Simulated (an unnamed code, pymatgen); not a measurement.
# What does CaFeHIr look like in a diffractometer?

```
sample
1.0
    3.9180455900     0.0000000000     0.0000000000
   -1.9590227900     3.3931270100     0.0000000000
    0.0000000000     0.0000000000     4.5538114800
Ir Fe Ca H
1 1 1 1
Direct
0.00000000 0.00000000 0.51122000
0.33333333 0.66666667 0.57532000
0.66666667 0.33333333 0.03666000
0.33333333 0.66666667 0.91190000
```

The structure is made up (other elements in a known structure type) and was relaxed with DFT (PBEsol) in that symmetry; it need not be stable.

Q: Which lines appear with neutrons of λ = 1.594 Å (absorption by Ir left out) between 10° and 75°, and how strong are they (lines of intensity 1 or more; isotropic B of 0.39 Å² (Ir), 0.51 Å² (Fe), 0.77 Å² (Ca) and 1.06 Å² (H))?

```
2θ (°)   d (Å)      I  hkl
20.159  4.5538   57.5  001
27.170  3.3931    9.2  100
34.066  2.7209  100.0  101
40.979  2.2769   25.8  002
48.012  1.9590   46.4  110
49.864  1.8907   24.5  012
52.576  1.7996   55.7  111
56.039  1.6966    2.5  200
60.174  1.5898   34.9  201
63.344  1.5179    2.0  003
64.918  1.4850   68.2  112
70.227  1.3856   23.0  013
71.725  1.3604   13.2  202
```

The strongest lines are 101 at 34.07°, 112 at 64.92° and 001 at 20.16°. These are simulated lines (pymatgen; kinematic powder neutron diffraction, constant wavelength, bound coherent scattering lengths of natural elements, Lorentz factor 1/(sin² θ cos θ), nuclear scattering alone). In this Laue class inequivalent planes fall at the same angle; a line is named by one strong member, which may differ between radiations.

Wall times of the underlying runs (CaFeHIr), all on 4 threads of Arm Neoverse V2, shared host:

| program | run | level | atoms | k-mesh | cutoff | wall time |
| --- | --- | --- | --- | --- | --- | --- |
| pymatgen | neutron powder pattern | – | – | – | – | 1.1 s |
| unnamed code | cell relaxation | PBEsol, spin-polarised | 4 | 8×8×6 | 420 eV | 40 s |

[Logs are printed without paths, hosts, clocks, repeated set-up lines and the standing remarks that a program may print on its own settings, such as how far it seeks lower states.]

[A formula made up here can match a known compound.]
